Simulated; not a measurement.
Computed results, one entry a study.

```cif
data_li
_symmetry_space_group_name_H-M 'P 1'
_symmetry_Int_Tables_number 1
_cell_length_a 3.0261
_cell_length_b 3.0261
_cell_length_c 43.5424
_cell_angle_alpha 90.000
_cell_angle_beta 90.000
_cell_angle_gamma 65.537
_cell_volume 362.93
loop_
_atom_site_label
_atom_site_type_symbol
_atom_site_fract_x
_atom_site_fract_y
_atom_site_fract_z
_atom_site_occupancy
Li1 Li 0.00000 0.00000 0.15212 1
Li2 Li 0.50000 0.50000 0.20637 1
Li3 Li 0.00000 0.00000 0.26263 1
Li4 Li 0.50000 0.50000 0.31889 1
Li5 Li 0.00000 0.00000 0.37314 1
_calc_subject 'Li(110) slab, 5 layers: phonons and vibrational spectra'
_calc_method 'DFT PBEsol, scalar-relativistic, plane waves, PAW; PAW set soft_1'
_calc_program 'unnamed code'
_calc_settings_of_one_run 'cutoff 420 eV, 12×12×1 k-mesh, 4×4×1 q-mesh, Methfessel-Paxton occupations, smearing width 0.2 eV, PAW set soft 1'
_calc_cost '4 runs, 9 min in all on 8 threads of Arm Neoverse V2, shared host (the runs of this entry)'
_calc_notes 'Values taken over the cell’s volume include its vacuum. The program’s warnings: symmetry narrowed by fft grid and vibrations at or below zero. With no gap, or one that is small against the smearing, the frequencies hang on the k mesh and the smearing, most of all near Kohn anomalies. In a sheet or slab the interpolated bending branch near Γ is rough, since the rotational sum rule isn’t imposed. The PAW files were made for PBE and serve the other functionals too. The starting cell was built on a prototype and not taken from a measurement. These are harmonic frequencies at zero temperature: anharmonic shifts, linewidths and thermal expansion are left out.'
_calc_space_group_after_relaxation_within_0p01_a 'Cmmm'
_calc_area_per_atom '1.67 Å²'
_calc_electronic_character 'no gap on this mesh'
_calc_highest_optical_mode_at_the_zone_centre_no_lo_to_term '320 cm⁻¹'
_calc_lowest_optical_zone_centre_mode '-55.6 cm⁻¹'
_calc_lowest_mode_on_the_q_mesh_acoustic_modes_at_gamma_apart '-55.6 cm⁻¹'
_calc_highest_frequency_on_the_path_or_at_a_solved_wavevector '340 cm⁻¹'
_calc_imaginary_modes_on_the_4x4x1_q_mesh 'yes'
```

[Logs are printed without paths, hosts, clocks, repeated set-up lines and the standing remarks that a program may print on its own settings, such as how far it seeks lower states.]

[Hosts, paths, dates, database ids (printed as entryN), source tags and the programs' standing remarks are cut or masked in the printed files.]
